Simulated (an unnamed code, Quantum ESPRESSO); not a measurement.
# Mode couplings of AlIr in the L11 ordering in a second program

Wanted: phonons, linewidths and couplings of AlIr in the L11 ordering from a second program. The first relaxation steps of the session are not shown, so no cell shown is the starting entry, unless a step says so.

Calculated with the unnamed code and Quantum ESPRESSO 7.5; DFT LDA, scalar-relativistic, plane waves, PAW, in the first sound run; inputs show where later runs differ.

The structure was built from a prototype and need not be the compound's stable phase.

## Step 1: The cell after earlier relaxation steps

Symmetry: R-3m, No. 166, trigonal system. The conventional cell has a = 2.804 Å, b = 2.804 Å, c = 12.046 Å, α = 90.00°, β = 90.00°, γ = 120.00°. Al has 6 Ir at 2.58 Å and 6 Al at 2.80 Å nearest. Nearest to Ir lie 6 Al at 2.58 Å and 6 Ir at 2.80 Å. Farther neighbours are not listed.

## Step 2: Relaxing tightly for phonons

Phonons are second derivatives about the minimum, so the remaining forces must be small: the thresholds are tightened. Earlier relaxation steps are not shown.

The input, input.yaml:

```yaml
crystal:
  lattice:
    - [3.6401900658, 1.6572235513, 1.6572235513]
    - [1.6572235513, 3.6401900658, 1.6572235513]
    - [1.6572235513, 1.6572235513, 3.6401900658]
  atoms:
    - { symbol: Al, position: [0.0, 0.0, 0.0] }
    - { symbol: Ir, position: [0.5, 0.5, 0.5] }
kpoints:
  mp_grid: { grid: [12, 12, 12] }
hamiltonian:
  xc: lda
scf:
  occupations: { method: methfessel_paxton, width: 0.2 }
output:
  forces: true
  stress: true
  eigenvalues: true
relax:
  adjacent_minimum: "off"
  f_tol: 0.001
  max_steps: 60
  cell: { stress_tol: 0.01 }
```

The run is started by

```bash
dft run input.yaml --threads 4 --pin off --max-ram 8192MiB --backend cpu --events-out ev --progress --plain --runs-dir out
```

Numbers of over 12 decimals in the logs are rounded to 6 here.

What it wrote:

```text
[the first part of the log is left out]
  E_xc         = -308.085350
  E_vxc        = -332.173387  (∫ρ·V_xc dr)
  E_paw        = -9397.180337  (= ΣΔE_a)
  E_vpaw       = -243.027975  (= ΣTr[D̂ρ^β])
  E_aug_tail   = 0.000048  (compensation charges beyond the density's cutoff)
  E_ewald      = -2134.356375
  E_core_change = 0.467319  (= ΣΔE_core)
  E_smearing   = 0.000607  (= −TS)
  E_closure    = 0.000000  (closes the sum)
  Σ components = -12177.508635   (vs F -12177.508635, Δ=0.00e0)
--- Forces (eV/Å), atoms counted from 1 ---
  atom   1  Al    -0.00000000    -0.00000000     0.00000000
  atom   2  Ir    -0.00000000    -0.00000000    -0.00000000
  max |Σ_I F_I| component: 3.42e-28 eV/Å
--- Stress (GPa, compression-positive) ---
       -0.000586      -0.000233      -0.000233
       -0.000233      -0.000586      -0.000233
       -0.000233      -0.000233      -0.000586
  P = ⅓ Tr σ = -0.0006 GPa (-0.006 kbar)
--- Band table (eV; the first three rows and the last of 189) ---
  k-point 0: bands = ["-74.5234", "-31.2616", "-31.2115", "-31.2115", "6.1478", "11.4684", "14.5990", "14.5990", "16.0757", "16.6769", "16.6769", "22.3547", "30.1017", "30.1017"]
  k-point 1: bands = ["-74.5215", "-31.2576", "-31.2418", "-31.2188", "6.3629", "11.6563", "14.4026", "14.7979", "15.2228", "16.5974", "17.5927", "22.4281", "28.5288", "29.6621"]
  k-point 2: bands = ["-74.5163", "-31.3238", "-31.2468", "-31.2388", "6.9855", "12.1244", "13.9576", "14.3390", "15.3714", "16.3900", "18.6095", "22.6835", "26.0136", "29.0451"]
  k-point 188: bands = ["-74.5234", "-31.2665", "-31.2117", "-31.2117", "8.7029", "8.8296", "13.8928", "14.5914", "14.5914", "16.8471", "16.8471", "25.8777", "29.7838", "29.7838"]
--- Relaxed structure (3 steps of the walk, 3 accepted, 1 SCFs on fresh bases) ---
  F+E_penalty+E_count = -12177.50863544 eV   max|allowed force component| = 1.657e-28 eV/Å   (the final SCF, on the basis selected at the relaxed cell)
  cell:  # Å, volume = 27.3438 Å³
    - [3.640252, 1.657472, 1.657472]
    - [1.657472, 3.640252, 1.657472]
    - [1.657472, 1.657472, 3.640252]
  atoms:
    - { symbol: Al, position: [0, 0, 0] }
    - { symbol: Ir, position: [0.500000, 0.500000, 0.500000] }
```

The job ended after 3.4 s (4 threads of Arm Neoverse V2, shared host; peak memory 0.37 GiB; 12 s of CPU time).

Little changed from the start: no atom moved by 0.005 Å and no cell edge by 0.1 %.

Numbers from this step:

```
pressure          : -5.86e-4 GPa
volume per atom   : 13.67 Å³
metallic on mesh  : yes
gap on the k-mesh : 0 eV
```

The largest force is now zero by symmetry and the largest stress component 5.9e-4 GPa.

## Step 3: Ground state with pw.x

ph.x needs a tightly converged ground state on the same k mesh; the cell is that of the step before.

This step: DFT LDA, scalar-relativistic, plane waves, GBRV ultrasoft pseudopotentials (Quantum ESPRESSO 7.5).

The input, pw.in:

```
 &control
    calculation='scf',
    prefix='x',
    outdir='./tmp',
    pseudo_dir='./pseudo',
    tprnfor=.true.,
    tstress=.true.,
 /
 &system
    ibrav=0,
    nat=2,
    ntyp=2,
    ecutwfc=45.0,
    ecutrho=360.0,
    occupations='smearing',
    smearing='mp',
    degauss=0.01469973,
    nbnd=18,
 /
 &electrons
    conv_thr=1.0d-11,
    mixing_beta=0.5,
 /
ATOMIC_SPECIES
 Al     26.9815  Al.upf
 Ir    192.2170  Ir.upf
CELL_PARAMETERS angstrom
     3.640252157    1.657472084    1.657472084
     1.657472084    3.640252157    1.657472084
     1.657472084    1.657472084    3.640252157
ATOMIC_POSITIONS crystal
 Al     0.000000000   0.000000000   0.000000000
 Ir     0.500000000   0.500000000   0.500000000
K_POINTS automatic
 8 8 8 0 0 0
```

The run is started by

```bash
OMP_NUM_THREADS=1 mpirun -n 4 pw.x -nk 4 -in pw.in > pw.x.log
```

What it wrote:

```text
Program PWSCF v.7.5

     This program is part of the open-source Quantum ESPRESSO suite
     for quantum simulation of materials; please cite
         "P. Giannozzi et al., J. Phys.:Condens. Matter 21 395502 (2009);
         "P. Giannozzi et al., J. Phys.:Condens. Matter 29 465901 (2017);
         "P. Giannozzi et al., J. Chem. Phys. 152 154105 (2020);
     in publications or presentations arising from this work. More details at

     Message from routine setup:
     using ibrav=0 with symmetry is DISCOURAGED, use correct ibrav instead

     G-vector sticks info
     --------------------
     sticks:   dense  smooth     PW     G-vecs:    dense   smooth      PW
     Sum        1171     591    205                21267     7569    1561

     Using Slab Decomposition

     bravais-lattice index     =            0
     lattice parameter (alat)  =       8.1819  a.u.
     unit-cell volume          =     184.5249 (a.u.)^3
     number of atoms/cell      =            2
     number of atomic types    =            2
     number of electrons       =        18.00
     number of Kohn-Sham states=           18
     kinetic-energy cutoff     =      45.0000  Ry
     charge density cutoff     =     360.0000  Ry
     scf convergence threshold =      1.0E-11
     mixing beta               =       0.5000
     number of iterations used =            8  plain     mixing
     Exchange-correlation= SLA  PZ   NOGX NOGC
                           (   1   1   0   0   0   0   0)

     celldm(1)=   8.181851  celldm(2)=   0.000000  celldm(3)=   0.000000
     celldm(4)=   0.000000  celldm(5)=   0.000000  celldm(6)=   0.000000

     crystal axes: (cart. coord. in units of alat)
               a(1) = (   0.840773   0.382819   0.382819 )
               a(2) = (   0.382819   0.840773   0.382819 )
               a(3) = (   0.382819   0.382819   0.840773 )

     reciprocal axes: (cart. coord. in units 2 pi/alat)
               b(1) = (  1.663252 -0.520373 -0.520373 )
               b(2) = ( -0.520373  1.663252 -0.520373 )
               b(3) = ( -0.520373 -0.520373  1.663252 )

     PseudoPot. # 1 for Al read from file:
     ./pseudo/Al.upf
     Pseudo is Ultrasoft + core correction, Zval =  3.0
     Using radial grid of  893 points,  3 beta functions with:
                l(1) =   0
                l(2) =   1
                l(3) =   2
     Q(r) pseudized with  8 coefficients,  rinner =    0.900   0.900   0.900
                                                       0.900   0.900

     PseudoPot. # 2 for Ir read from file:
     ./pseudo/Ir.upf
     Pseudo is Ultrasoft + core correction, Zval = 15.0
     Using radial grid of  983 points,  7 beta functions with:
                l(1) =   0
                l(2) =   0
                l(3) =   1
                l(4) =   1
                l(5) =   1
                l(6) =   2
                l(7) =   2
     Q(r) pseudized with  8 coefficients,  rinner =    1.400   1.400   1.400
                                                       1.400   1.400

     atomic species   valence    mass     pseudopotential
     Al                3.00    26.98150     Al( 1.00)
     Ir               15.00   192.21700     Ir( 1.00)

     12 Sym. Ops., with inversion, found

   Cartesian axes

     site n.     atom                  positions (alat units)
         1        Al     tau(   1) = (   0.0000000   0.0000000   0.0000000  )
         2        Ir     tau(   2) = (   0.8032055   0.8032055   0.8032055  )

     number of k points=    65  Methfessel-Paxton smearing, width (Ry)=  0.0147
                       cart. coord. in units 2pi/alat
        k(    1) = (   0.0000000   0.0000000   0.0000000), wk =   0.0039062
        k(    2) = (  -0.0650467  -0.0650467   0.2079065), wk =   0.0234375
        k(    3) = (  -0.1300933  -0.1300933   0.4158131), wk =   0.0234375
        k(    4) = (  -0.1951400  -0.1951400   0.6237196), wk =   0.0234375
        k(    5) = (   0.2601866   0.2601866  -0.8316261), wk =   0.0117188
        k(    6) = (  -0.1300933   0.1428599   0.1428599), wk =   0.0234375
        k(    7) = (  -0.1951400   0.0778132   0.3507664), wk =   0.0468750
        k(    8) = (  -0.2601866   0.0127665   0.5586729), wk =   0.0468750
        k(    9) = (   0.1951400   0.4680932  -0.8966728), wk =   0.0468750
        k(   10) = (   0.1300933   0.4030465  -0.6887663), wk =   0.0468750
        k(   11) = (   0.0650467   0.3379999  -0.4808597), wk =   0.0468750
        k(   12) = (   0.0000000   0.2729532  -0.2729532), wk =   0.0234375
        k(   13) = (  -0.2601866   0.2857197   0.2857197), wk =   0.0234375
        k(   14) = (  -0.3252333   0.2206731   0.4936263), wk =   0.0468750
        k(   15) = (   0.1300933   0.6759997  -0.9617195), wk =   0.0468750
        k(   16) = (   0.0650467   0.6109531  -0.7538129), wk =   0.0468750
[...]
k(   58) = (   0.8060930  -0.8316261  -0.2857197), wk =   0.0234375
        k(   59) = (   0.8060930  -0.5586729  -0.5586729), wk =   0.0234375
        k(   60) = (   0.2334396   0.2334396   0.2334396), wk =   0.0078125
        k(   61) = (   0.6887663   0.6887663  -1.2219061), wk =   0.0234375
        k(   62) = (   0.6237196   0.6237196  -1.0139996), wk =   0.0234375
        k(   63) = (   1.1440929  -0.7665795  -0.7665795), wk =   0.0234375
        k(   64) = (   1.0790462  -0.8316261  -0.5586729), wk =   0.0234375
        k(   65) = (  -0.3112528  -0.3112528  -0.3112528), wk =   0.0039062

     Dense  grid:    21267 G-vectors     FFT dimensions: (  50,  50,  50)

     Smooth grid:     7569 G-vectors     FFT dimensions: (  36,  36,  36)

     Initial potential from superposition of free atoms

     starting charge      17.4978, renormalised to      18.0000

     negative rho (up, down):  3.627E-01 0.000E+00
     Starting wfcs are   16 randomized atomic wfcs +    2 random wfcs

     Self-consistent Calculation

     iteration #  1     ecut=    45.00 Ry     beta= 0.50
     Davidson diagonalization with overlap
     ethr =  1.00E-02,  avg # of iterations =  5.9

     negative rho (up, down):  3.018E-01 0.000E+00

     total energy              =    -187.62618777 Ry
     estimated scf accuracy    <       2.22267675 Ry

     iteration #  2     ecut=    45.00 Ry     beta= 0.50
     Davidson diagonalization with overlap
     ethr =  1.00E-02,  avg # of iterations =  2.1

     negative rho (up, down):  3.207E-01 0.000E+00

     total energy              =    -188.25495983 Ry
     estimated scf accuracy    <       2.51205257 Ry

     iteration #  3     ecut=    45.00 Ry     beta= 0.50
[...]
32.2089  34.8877

          k =-0.1951-0.1951 0.6237 (   939 PWs)   bands (ev):

   -32.0553 -31.7698 -31.6768   9.2154  11.3245  12.5645  14.3165  15.2401
    17.3318  18.8206  21.2941  23.7169  26.6558  27.3109  27.7175  29.0440
    29.6681  33.0302

          k = 0.2602 0.2602-0.8316 (   938 PWs)   bands (ev):

   -32.1184 -31.7855 -31.6678  10.1863  11.1097  13.1241  13.3528  15.0984
    18.1506  20.0276  20.1077  24.1105  25.0858  27.7065  27.8110  28.3299
    29.0396  30.8375

          k =-0.1301 0.1429 0.1429 (   951 PWs)   bands (ev):

   -31.7432 -31.7202 -31.6932   6.1857  11.3538  13.6743  14.2377  14.5471
    16.0663  17.3908  22.3844  27.1564  28.2812  29.0417  29.5646  31.4334
    32.9402  34.4914

          k =-0.1951 0.0778 0.3508 (   945 PWs)   bands (ev):

   -31.8476 -31.7277 -31.7051   7.1410  11.9170  13.0332  13.5412  15.4602
    15.6617  18.0407  23.2906  24.7763  25.8068  29.0419  30.3327  31.5998
    31.7730  32.9234

          k =-0.2602 0.0128 0.5587 (   936 PWs)   bands (ev):

   -31.9875 -31.7821 -31.6835   8.7640  11.7650  12.9603  13.5603  14.9464
    16.9071  18.5726  21.5855  24.4905  25.1467  28.3363  29.0120  29.0951
    31.0707  34.6951

          k = 0.1951 0.4681-0.8967 (   931 PWs)   bands (ev):

[...]
30.8890  31.8228

          k = 0.1301 0.4030-0.6888 (   939 PWs)   bands (ev):

[...]
30.4245  33.1715

          k = 0.0650 0.3380-0.4809 (   937 PWs)   bands (ev):

[...]
31.0685  35.1071

          k = 0.0000 0.2730-0.2730 (   943 PWs)   bands (ev):

[...]
31.5408  33.0789

          k =-0.2602 0.2857 0.2857 (   950 PWs)   bands (ev):

[...]
34.3851  34.6101

          k =-0.3252 0.2207 0.4936 (   942 PWs)   bands (ev):

[...]
32.3115  34.8962

          k = 0.1301 0.6760-0.9617 (   942 PWs)   bands (ev):

[...]
k = 0.0650 0.6110-0.7538 (   936 PWs)   bands (ev):

[...]
k = 0.0000 0.5459-0.5459 (   934 PWs)   bands (ev):

[...]
k =-0.3903 0.4286 0.4286 (   945 PWs)   bands (ev):

[...]
k = 0.0650 0.8839-1.0268 (   942 PWs)   bands (ev):

[...]
k = 0.0000 0.8189-0.8189 (   938 PWs)   bands (ev):

[...]
k = 0.5204-0.5714-0.5714 (   954 PWs)   bands (ev):

[...]
k = 0.0778 0.0778 0.0778 (   940 PWs)   bands (ev):

[...]
k = 0.0128 0.0128 0.2857 (   945 PWs)   bands (ev):

[...]
k =-0.0523-0.0523 0.4936 (   943 PWs)   bands (ev):

[...]
k = 0.4030 0.4030-0.9617 (   936 PWs)   bands (ev):

[...]
k = 0.3380 0.3380-0.7538 (   937 PWs)   bands (ev):

[...]
k = 0.2730 0.2730-0.5459 (   944 PWs)   bands (ev):

[...]
k = 0.2079 0.2079-0.3380 (   948 PWs)   bands (ev):

[...]
k =-0.0523 0.2207 0.2207 (   945 PWs)   bands (ev):

[...]
k =-0.1173 0.1556 0.4286 (   941 PWs)   bands (ev):

[...]
k = 0.3380 0.6110-1.0268 (   937 PWs)   bands (ev):

[...]
k = 0.2730 0.5459-0.8189 (   940 PWs)   bands (ev):

[...]
k =-0.1824 0.3635 0.3635 (   939 PWs)   bands (ev):

[...]
k = 0.7283-0.6365-0.6365 (   941 PWs)   bands (ev):

[...]
k = 0.6632-0.7015-0.4286 (   946 PWs)   bands (ev):

[...]
k = 0.5982-0.7666-0.2207 (   936 PWs)   bands (ev):

[...]
k = 0.5331-0.8316-0.0128 (   936 PWs)   bands (ev):

[...]
k = 0.5982-0.4936-0.4936 (   947 PWs)   bands (ev):

[...]
k = 0.5331-0.5587-0.2857 (   942 PWs)   bands (ev):

[...]
k = 0.4681-0.3508-0.3508 (   946 PWs)   bands (ev):

[...]
k = 0.1556 0.1556 0.1556 (   946 PWs)   bands (ev):

[...]
k = 0.0906 0.0906 0.3635 (   942 PWs)   bands (ev):

[...]
k = 0.5459 0.5459-1.0918 (   948 PWs)   bands (ev):

[...]
k = 0.4809 0.4809-0.8839 (   933 PWs)   bands (ev):

[...]
k = 0.4158 0.4158-0.6760 (   935 PWs)   bands (ev):

[...]
k = 0.0255 0.2985 0.2985 (   939 PWs)   bands (ev):

[...]
k = 0.4809 0.7538-1.1569 (   952 PWs)   bands (ev):

[...]
k = 0.4158 0.6888-0.9490 (   941 PWs)   bands (ev):

[...]
k = 0.3508 0.6237-0.7410 (   937 PWs)   bands (ev):

[...]
k = 0.9362-0.7015-0.7015 (   942 PWs)   bands (ev):

[...]
k = 0.8711-0.7666-0.4936 (   943 PWs)   bands (ev):

[...]
k = 0.8061-0.8316-0.2857 (   930 PWs)   bands (ev):

[...]
32.9323  33.7543

          k = 0.8061-0.5587-0.5587 (   941 PWs)   bands (ev):

[...]
33.6135  33.8394

          k = 0.2334 0.2334 0.2334 (   943 PWs)   bands (ev):

[...]
31.0479  33.0383

          k = 0.6888 0.6888-1.2219 (   944 PWs)   bands (ev):

[...]
32.4511  33.0944

          k = 0.6237 0.6237-1.0140 (   945 PWs)   bands (ev):

   -31.9006 -31.7317 -31.7016   9.1125  10.2257  13.2146  13.8652  15.5811
    15.5908  15.9636  22.5118  26.7174  26.7358  29.0367  29.7767  31.4954
    33.0994  33.6608

          k = 1.1441-0.7666-0.7666 (   946 PWs)   bands (ev):

   -31.7432 -31.7242 -31.6932   8.2857   9.0769  13.5268  13.7679  14.5318
    15.9901  16.2093  25.9064  26.8255  27.9415  29.0394  30.5321  31.3906
    32.8875  33.0795

          k = 1.0790-0.8316-0.5587 (   956 PWs)   bands (ev):

   -31.8476 -31.7278 -31.7083   8.9794   9.8503  13.1485  13.7968  15.3944
    15.6743  15.8774  24.0164  25.3146  28.1438  29.0372  29.6189  32.1834
    33.2071  33.4945

          k =-0.3113-0.3113-0.3113 (   940 PWs)   bands (ev):

   -31.7336 -31.6772 -31.6772   8.2329   8.3162  13.4022  14.0977  14.0977
    16.3486  16.3486  25.4708  29.0393  29.3989  29.3989  31.0636  31.5654
    31.5654  31.9766

     the Fermi energy is    17.2075 ev

!    total energy              =    -188.61578549 Ry
     estimated scf accuracy    <          4.2E-12 Ry
     smearing contrib. (-TS)   =      -0.00006752 Ry
     internal energy E=F+TS    =    -188.61571797 Ry

     The total energy is F=E-TS. E is the sum of the following terms:
     one-electron contribution =     -43.89302577 Ry
     hartree contribution      =      34.83933054 Ry
     xc contribution           =     -54.70105302 Ry
     ewald contribution        =    -124.86096972 Ry

     convergence has been achieved in  11 iterations

     negative rho (up, down):  3.118E-01 0.000E+00

     Forces acting on atoms (cartesian axes, Ry/au):

     atom    1 type  1   force =     0.00000000   -0.00000000    0.00000000
     atom    2 type  2   force =     0.00000000    0.00000000    0.00000000

     Total force =     0.000000     Total SCF correction =     0.000000

     Computing stress (Cartesian axis) and pressure

     negative rho (up, down):  3.118E-01 0.000E+00
          total   stress  (Ry/bohr**3)                   (kbar)     P=        6.89
   0.00004686  -0.00002941  -0.00002941            6.89       -4.33       -4.33
  -0.00002941   0.00004686  -0.00002941           -4.33        6.89       -4.33
  -0.00002941  -0.00002941   0.00004686           -4.33       -4.33        6.89

     Writing all to output data dir ./tmp/x.save/ :
     XML data file, charge density, pseudopotentials, collected wavefunctions

   JOB DONE.
```

Numbers from this step:

```yaml
pressure: 0.689 GPa
```

With these potentials, mesh and smearing the cell is at 0.69 GPa.

(Continued in part 2 of 6.)

[Logs are printed without paths, hosts, clocks, repeated set-up lines and the standing remarks that a program may print on its own settings, such as how far it seeks lower states.]

[Hosts, paths, dates, database ids (printed as entryN), source tags and the programs' standing remarks are cut or masked in the printed files.]
